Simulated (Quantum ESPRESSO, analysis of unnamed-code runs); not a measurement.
### BN (P6_3mc):H_N (+1), modes by finite differences (Quantum ESPRESSO)

The cell holds 128 atoms: 64 B, 63 N and 1 H. Cell: a = 12.177 Å, b = 12.177 Å, c = 9.828 Å, α = 126.2°, β = 126.2°, γ = 92.6°. It derives from BN. Nearest the centre at fractional (0.552, 0.385, 0.500): H94 at 0.46 Å, B24 at 1.71 Å, B113 at 1.73 Å, B4 at 1.73 Å, B82 at 1.74 Å, N125 at 2.51 Å, N111 at 2.51 Å, N16 at 2.52 Å. The cell carries charge +1.

```
method               : Quantum ESPRESSO plane-wave DFT, PBEsol, GBRV 1.5 PBEsol potentials; relaxation of all atoms of a defect supercell at fixed charge in a uniform background (and 2 further levels or steps)
program              : Quantum ESPRESSO 7.5 and analysis of the unnamed code runs 0.2.0
settings of one run  : cutoff 612.256 eV, 262 bands, valence B: 3.0, N: 5.0, H: 1.0 e, potential kinds B: us, N: us, H: us
cost                 : 31 runs, 1.9 h in all on 4 MPI ranks of Intel Xeon Platinum 8259CL at 2.50GHz (Skylake/Cascade Lake), shared host (the runs of this entry)
notes                : The cell carries charge +1 in a uniform background. Limits: harmonic modes at zero temperature, one cell at the zone centre, and PBEsol’s own bond lengths, which move frequencies by a few per cent; hydrogen in a bridge or a short hydrogen bond is strongly anharmonic, and modes on the outer displaced atoms depend on the cut.
atoms displaced      : 5
highest modes        : 1984, 1099 (2 modes), 998, 969 (2 modes) cm⁻¹
highest mode lies on : H94, share 0.94
```

The highest mode lies at 1984 cm⁻¹, with a share of 0.94 on H94. In the relaxed cell the nearest neighbours of H94 are B24 at 1.26 Å, B4 at 1.94 Å and B113 at 1.94 Å.

[Logs are printed without paths, hosts, clocks, repeated set-up lines and the standing remarks that a program may print on its own settings, such as how far it seeks lower states.]

[Hosts, paths, dates, database ids (printed as entryN), source tags and the programs' standing remarks are cut or masked in the printed files.]
